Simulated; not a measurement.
# Mg/GaN/Mg: the effect of an inserted layer, part 3 of 3

What does a monolayer at the interface do to tunnelling in Mg/GaN/Mg? Both electrodes are Mg hcp(0001); the barrier is GaN wurtzite(0001) (whole bilayers). In the first transport cell, after relaxation, the nearest pair of electrode and barrier is Mg–N at 2.45 Å, at a slant, at the lower face and Mg–Ga at 2.99 Å, at a slant, at the upper one. Added layers are forced onto the same net, whatever their own spacing. All share a net of side 3.22 Å, which strains the lower electrode by +0.9 % and the barrier by +0.0 %, against typed lattice constants near PBE's. The first steps treat the bulk electrodes alone.

PBE DFT, plane waves, PAW files (the session's first sound run).

So far, transmission at the Fermi level (a spin, zone mean): step 4 (T(E) of the junction, inserted clean, atomic planes in the barrier 8) 0.0192; step 5 (conductance, inserted clean, atomic planes in the barrier 8) 0.0192; step 7 (transmission over a wide range of energy, inserted 1 monolayer of Pd at the …) 0.00655; step 8 (conductance on a fine mesh, inserted 1 monolayer of Pd at the left face, gap …) 0.00647.

### 9. Relaxing the interfaces, 17 atoms, inserted 1 monolayer of Pt at the left face

This step: PBE DFT, plane waves, PAW files.

System of this step: Mg/1 monolayer of Pt/GaN/Mg. The cell holds 17 atoms: 8 Mg, 1 Pt, 4 N and 4 Ga. Cell: a = 3.220 Å, b = 3.220 Å, c = 45.123 Å, α = 90.0°, β = 90.0°, γ = 120.0°. Vacuum lies along c.

Contents of input.yaml:

```yaml
crystal:
  lattice:
    - [3.22, 0.0, 0.0]
    - [-1.61, 2.7886018002, 0.0]
    - [0.0, 0.0, 45.1228157995]
  atoms:
    - { symbol: Mg, position: [0.33333333, 0.66666667, 0.1772939002] }
    - { symbol: Mg, position: [0.0, 0.0, 0.2344250185] }
    - { symbol: Mg, position: [0.33333333, 0.66666667, 0.2915561368] }
    - { symbol: Mg, position: [0.0, 0.0, 0.3486872551] }
    - { symbol: Pt, position: [0.33333333, 0.66666667, 0.3956798944] }
    - { symbol: "N", position: [0.66666667, 0.33333333, 0.4200578057] }
    - { symbol: Ga, position: [0.0, 0.0, 0.4343414887] }
    - { symbol: "N", position: [0.0, 0.0, 0.478121558] }
    - { symbol: Ga, position: [0.66666667, 0.33333333, 0.492405241] }
    - { symbol: "N", position: [0.66666667, 0.33333333, 0.5361853103] }
    - { symbol: Ga, position: [0.0, 0.0, 0.5504689933] }
    - { symbol: "N", position: [0.0, 0.0, 0.5942490626] }
    - { symbol: Ga, position: [0.66666667, 0.33333333, 0.6085327456] }
    - { symbol: Mg, position: [0.0, 0.0, 0.6513127449] }
    - { symbol: Mg, position: [0.33333333, 0.66666667, 0.7084438632] }
    - { symbol: Mg, position: [0.0, 0.0, 0.7655749815] }
    - { symbol: Mg, position: [0.33333333, 0.66666667, 0.8227060998] }
kpoints:
  mp_grid: { grid: [8, 8, 1] }
scf:
  occupations: { method: fermi_dirac, width: 0.1 }
  max_iter: 150
hamiltonian:
  xc: pbe
efield:
  axis: 3
  dipole_correction: true
relax:
  f_tol: 0.04
  max_steps: 60
output:
  forces: true
```

Command:

```
$ dft run input.yaml --threads 4 --pin off --max-ram 10240MiB --backend cpu --events-out ev --progress --plain --runs-dir out
```

Run time: 87 s. Hardware: 4 threads of Arm Neoverse V1, shared host; peak memory 1.3 GiB.

The steps of the relaxation:

| step | energy less that of the first step (eV) | largest force component (eV/Å) |
| --- | --- | --- |
| 1 | 0.0000 | 5.8761 |
| 2 | -1.2719 | 3.7111 |
| 3 | -1.9971 | 1.3405 |
| 4 | -2.3301 | 0.3572 |
| 5 | -2.4807 | 0.1363 |
| 6 | -2.5438 | 0.1237 |
| 7 | -2.5599 | 0.4394 |
| 8 | -2.5708 | 0.0385 |
| 9 | -2.5708 | 0.0369 |

Forces are held to the 6 operations that the run works with; a distortion that breaks them can't arise in this run.

The atoms that moved most (Å):

| atom | dx | dy | dz | length |
| --- | --- | --- | --- | --- |
| Pt5 | 0.000 | 0.000 | -0.857 | 0.857 |
| Mg1 | 0.000 | 0.000 | -0.684 | 0.684 |
| Mg3 | 0.000 | 0.000 | -0.678 | 0.678 |
| Mg2 | 0.000 | 0.000 | -0.664 | 0.664 |
| Mg17 | 0.000 | 0.000 | 0.648 | 0.648 |
| Mg16 | 0.000 | 0.000 | 0.630 | 0.630 |
| Mg15 | 0.000 | 0.000 | 0.625 | 0.625 |
| Mg14 | 0.000 | 0.000 | 0.574 | 0.574 |

The largest force component on a free atom ends at 0.037 eV/Å. At one or more of this run's solves the program warned of density in the dipole ramp over its bound, where dipole, forces and levels can be off.

### 10. Transmission over a wide range of energy, inserted 1 monolayer of Pt at the left face, gap between the electrodes 14.8 Å

This step: PBE DFT, plane waves, PAW files; ballistic transmission by layer matching between semi-infinite leads.

System of this step: Mg/1 monolayer of Pt/GaN/Mg. The cell holds 31 atoms: 22 Mg, 1 Pt, 4 N and 4 Ga. Cell: a = 3.220 Å, b = 3.220 Å, c = 80.475 Å, α = 90.0°, β = 90.0°, γ = 120.0°. Regions: left electrode, 11 atoms (11 Mg); barrier, 9 atoms (1 Pt, 4 N and 4 Ga); right electrode, 11 atoms (11 Mg). Vacuum lies along c.

Contents of input.yaml:

```yaml
crystal:
  lattice:
    - [3.22, 0.0, 0.0]
    - [-1.61, 2.7886018002, 0.0]
    - [0.0, 0.0, 80.4754806975]
  atoms:
    - { symbol: Mg, position: [0.0, 0.0, 0.0869830157] }
    - { symbol: Mg, position: [0.33333333, 0.66666667, 0.1189880052] }
    - { symbol: Mg, position: [0.0, 0.0, 0.1509929948] }
    - { symbol: Mg, position: [0.33333333, 0.66666667, 0.1829979843] }
    - { symbol: Mg, position: [0.0, 0.0, 0.2150029739] }
    - { symbol: Mg, position: [0.33333333, 0.66666667, 0.2470079634] }
    - { symbol: Mg, position: [0.0, 0.0, 0.279012953] }
    - { symbol: Mg, position: [0.33333333, 0.66666667, 0.3110179425] }
    - { symbol: Mg, position: [0.0, 0.0, 0.3430229321] }
    - { symbol: Mg, position: [0.33333333, 0.66666667, 0.3750279216] }
    - { symbol: Mg, position: [0.0, 0.0, 0.4084452572] }
    - { symbol: Pt, position: [0.33333333, 0.66666667, 0.4311919041] }
    - { symbol: "N", position: [0.66666667, 0.33333333, 0.4578118974] }
    - { symbol: Ga, position: [0.0, 0.0, 0.4644687394] }
    - { symbol: "N", position: [0.0, 0.0, 0.4898017319] }
    - { symbol: Ga, position: [0.66666667, 0.33333333, 0.4971489648] }
    - { symbol: "N", position: [0.66666667, 0.33333333, 0.5222482152] }
    - { symbol: Ga, position: [0.0, 0.0, 0.5296791266] }
    - { symbol: "N", position: [0.0, 0.0, 0.5547410004] }
    - { symbol: Ga, position: [0.66666667, 0.33333333, 0.5629539705] }
    - { symbol: Mg, position: [0.0, 0.0, 0.5923068972] }
    - { symbol: Mg, position: [0.33333333, 0.66666667, 0.6249720784] }
    - { symbol: Mg, position: [0.0, 0.0, 0.6569770679] }
    - { symbol: Mg, position: [0.33333333, 0.66666667, 0.6889820575] }
    - { symbol: Mg, position: [0.0, 0.0, 0.720987047] }
    - { symbol: Mg, position: [0.33333333, 0.66666667, 0.7529920366] }
    - { symbol: Mg, position: [0.0, 0.0, 0.7849970261] }
    - { symbol: Mg, position: [0.33333333, 0.66666667, 0.8170020157] }
    - { symbol: Mg, position: [0.0, 0.0, 0.8490070052] }
    - { symbol: Mg, position: [0.33333333, 0.66666667, 0.8810119948] }
    - { symbol: Mg, position: [0.0, 0.0, 0.9130169843] }
kpoints:
  mp_grid: { grid: [12, 12, 1] }
scf:
  occupations: { method: fermi_dirac, width: 0.1 }
  max_iter: 150
hamiltonian:
  xc: pbe
output:
  transmission:
    kmesh: [12, 12]
    e_range: [-2, 3]
    de: 0.1
    leads: [[4, 6], [25, 27]]
  dos: { projected: true, e_range: [-6, 5], de: 0.05 }
  write_potential: true
  write_density: true
  volumetric_format: npy
```

The job ended after 3.7 min (4 threads; peak memory 4.3 GiB).

One spin. The transmission, zone mean by energy, zero at the Fermi level:

energy (eV), transmission, zone mean and a bar:
```
    -2.00      0.134 ################
    -1.80      0.166 ####################
    -1.70      0.248 ##############################
    -1.50      0.174 #####################
    -1.30      0.072 ########
    -1.20      0.132 ################
    -1.00      0.020 ##
    -0.80      0.013 #
    -0.60      0.035 ####
    -0.50      0.071 ########
    -0.30      0.016 #
    -0.10      0.012 #
     0.00      0.012 #
     0.10      0.008 
     0.40      0.006 
     0.60      0.006 
     0.90      0.007 
     1.10      0.009 
     1.30      0.011 #
     1.60      0.018 #
     1.80      0.024 ##
     2.00      0.033 ###
     2.30      0.045 #####
     2.50      0.051 ######
     2.80      0.072 ########
     3.00      0.103 ############
```

At the Fermi level the transmission is 0.012, as a zone mean for one spin on this coarse mesh. In the worse lead the potential repeats within 25.2 meV, which the program flags as too much for a lead, so G carries that doubt.

### 11. Conductance on a fine mesh, inserted 1 monolayer of Pt at the left face, gap between the electrodes 14.8 Å

Edit input.yaml of step 10 so:

```diff
@@ -46,9 +46,5 @@
   transmission:
-    kmesh: [12, 12]
-    e_range: [-2, 3]
-    de: 0.1
+    kmesh: [30, 30]
+    e_range: [-0.26, 0.27]
+    de: 0.0375
     leads: [[4, 6], [25, 27]]
-  dos: { projected: true, e_range: [-6, 5], de: 0.05 }
-  write_potential: true
-  write_density: true
-  volumetric_format: npy
```

Elapsed: 5.5 min, on 4 threads; peak memory 3.7 GiB; 18 min of CPU time.

One spin. Table of transmission, zone mean by energy, zero at the Fermi level:

| energy (eV) | transmission, zone mean |
| --- | --- |
| -0.260 | 0.0161 |
| -0.223 | 0.0181 |
| -0.185 | 0.0302 |
| -0.147 | 0.0154 |
| -0.110 | 0.0128 |
| -0.072 | 0.0117 |
| -0.035 | 0.0116 |
| 0.003 | 0.0111 |
| 0.040 | 0.0106 |
| 0.077 | 0.00980 |
| 0.115 | 0.00955 |
| 0.152 | 0.00929 |
| 0.190 | 0.00916 |
| 0.228 | 0.00766 |
| 0.265 | 0.00695 |

G = 9.6e12 S/m² (1/G = 0.104 Ω µm²), 0.58 times the clean junction. The largest error estimate is 11 %, from the leads' potential steps. In the worse lead the potential repeats within 25.2 meV, which the program flags as too much for a lead, so G carries that doubt.

### 12. The runs side by side

This step: Conductance with and without an inserted layer.

No new run: the results side by side.

Ladder, by row:

| level | run | G (S/m²) | resistance beyond half of each lead's own (Ω µm²) | core seconds |
| --- | --- | --- | --- | --- |
| clean | converged | 1.65e13 | 0.0593 | 961.8 |
| 1 monolayer of Pd at the left face | converged | 5.70e12 | 0.1741 | 1069 |
| 1 monolayer of Pt at the left face | converged | 9.58e12 | 0.1031 | 1064 |

### 13. A repeat with changed settings

This step: PBE DFT, plane waves, PAW files; ballistic transmission by layer matching between semi-infinite leads; changed: basis.xc_grid = 4, scf.mixing.preconditioner = "ldos", basis.ecutwfc = "350 eV".

System of this step: Mg/GaN/Mg. The cell holds 30 atoms: 22 Mg, 4 N and 4 Ga. Cell: a = 3.220 Å, b = 3.220 Å, c = 78.140 Å, α = 90.0°, β = 90.0°, γ = 120.0°. Regions: left electrode, 11 atoms (11 Mg); barrier, 8 atoms (4 N and 4 Ga); right electrode, 11 atoms (11 Mg). Vacuum lies along c.

This run repeats an earlier one, its twin (the spectrum run, 8 atomic planes between the electrodes, clean), with three settings changed (scf.mixing.preconditioner, basis.xc_grid, basis.ecutwfc; files written aside). It is meant to test whether the numerical route changes the result or only the time and whether the cutoff is converged. Where the input is shown as a difference, that is against the step before, not the twin.

Contents of input.yaml:

```yaml
crystal:
  lattice:
    - [3.22, 0.0, 0.0]
    - [-1.61, 2.7886018002, 0.0]
    - [0.0, 0.0, 78.139562572]
  atoms:
    - { symbol: Mg, position: [0.0, 0.0, 0.0895833016] }
    - { symbol: Mg, position: [0.33333333, 0.66666667, 0.122545054] }
    - { symbol: Mg, position: [0.0, 0.0, 0.1555068065] }
    - { symbol: Mg, position: [0.33333333, 0.66666667, 0.188468559] }
    - { symbol: Mg, position: [0.0, 0.0, 0.2214303114] }
    - { symbol: Mg, position: [0.33333333, 0.66666667, 0.2543920639] }
    - { symbol: Mg, position: [0.0, 0.0, 0.2873538163] }
    - { symbol: Mg, position: [0.33333333, 0.66666667, 0.3203155688] }
    - { symbol: Mg, position: [0.0, 0.0, 0.3532773213] }
    - { symbol: Mg, position: [0.33333333, 0.66666667, 0.3862390737] }
    - { symbol: Mg, position: [0.0, 0.0, 0.4183913122] }
    - { symbol: "N", position: [0.33333333, 0.66666667, 0.4387499197] }
    - { symbol: Ga, position: [0.66666667, 0.33333333, 0.4489064651] }
    - { symbol: "N", position: [0.66666667, 0.33333333, 0.4737543207] }
    - { symbol: Ga, position: [0.33333333, 0.66666667, 0.4824899557] }
    - { symbol: "N", position: [0.33333333, 0.66666667, 0.5073718352] }
    - { symbol: Ga, position: [0.66666667, 0.33333333, 0.516133048] }
    - { symbol: "N", position: [0.66666667, 0.33333333, 0.5410613665] }
    - { symbol: Ga, position: [0.33333333, 0.66666667, 0.5505300572] }
    - { symbol: Mg, position: [0.66666667, 0.33333333, 0.5805105368] }
    - { symbol: Mg, position: [0.0, 0.0, 0.6137609263] }
    - { symbol: Mg, position: [0.66666667, 0.33333333, 0.6467226787] }
    - { symbol: Mg, position: [0.0, 0.0, 0.6796844312] }
    - { symbol: Mg, position: [0.66666667, 0.33333333, 0.7126461837] }
    - { symbol: Mg, position: [0.0, 0.0, 0.7456079361] }
    - { symbol: Mg, position: [0.66666667, 0.33333333, 0.7785696886] }
    - { symbol: Mg, position: [0.0, 0.0, 0.811531441] }
    - { symbol: Mg, position: [0.66666667, 0.33333333, 0.8444931935] }
    - { symbol: Mg, position: [0.0, 0.0, 0.877454946] }
    - { symbol: Mg, position: [0.66666667, 0.33333333, 0.9104166984] }
kpoints:
  mp_grid: { grid: [12, 12, 1] }
scf:
  occupations: { method: fermi_dirac, width: 0.1 }
  max_iter: 150
  mixing: { preconditioner: ldos }
hamiltonian:
  xc: pbe
output:
  transmission:
    kmesh: [12, 12]
    e_range: [-4, 2]
    de: 0.1
    leads: [[4, 6], [24, 26]]
  dos: { projected: true, e_range: [-6, 5], de: 0.05 }
  write_potential: true
  write_density: true
  volumetric_format: npy
basis:
  xc_grid: 4
  ecutwfc: "350 eV"
```

Elapsed: 2.6 min, on 4 threads; peak memory 3.5 GiB.

This number moved little. The transmission at the Fermi level, both spins, is 0.0385 against 0.0383 in the twin: no change within 1 %, at 0.76 times the CPU time.

Side by side:

| quantity | this run | sound run | difference |
| --- | --- | --- | --- |
| free energy (eV) | -58993.84 | -58994.13 | 0.289 |
| Fermi energy (eV) | 5.0533 | 5.0534 | -5.0e-5 |
| transmission at the Fermi level (a spin, zone mean) | 0.019236 | 0.019168 | 6.7e-5 |

### 14. Outcome

* conductance, clean: 1.6e13 S/m²
* conductance, 1 monolayer of Pd at the left face: 5.7e12 S/m²
* conductance, 1 monolayer of Pt at the left face: 9.6e12 S/m²

**Reading.** With 1 monolayer of Pd at the left face the conductance is 0.35 times that of the clean junction. With 1 monolayer of Pt at the left face the conductance is 0.58 times that of the clean junction. The program's largest error estimate on these conductances is 12 %, from the leads' potential steps. In 3 of these 3 runs a lead's potential steps by more than 25 meV, which the program flags as too much. No spin-orbit coupling, phonons, disorder or image charges enter; the interfaces are ordered, one cell wide and lattice-matched by strain. Semilocal gaps are too small, which can bring a band edge of the barrier nearer to the Fermi level than it is.

[Logs are printed without paths, hosts, clocks, repeated set-up lines and the standing remarks that a program may print on its own settings, such as how far it seeks lower states.]

[Hosts, paths, dates, database ids (printed as entryN), source tags and the programs' standing remarks are cut or masked in the printed files.]
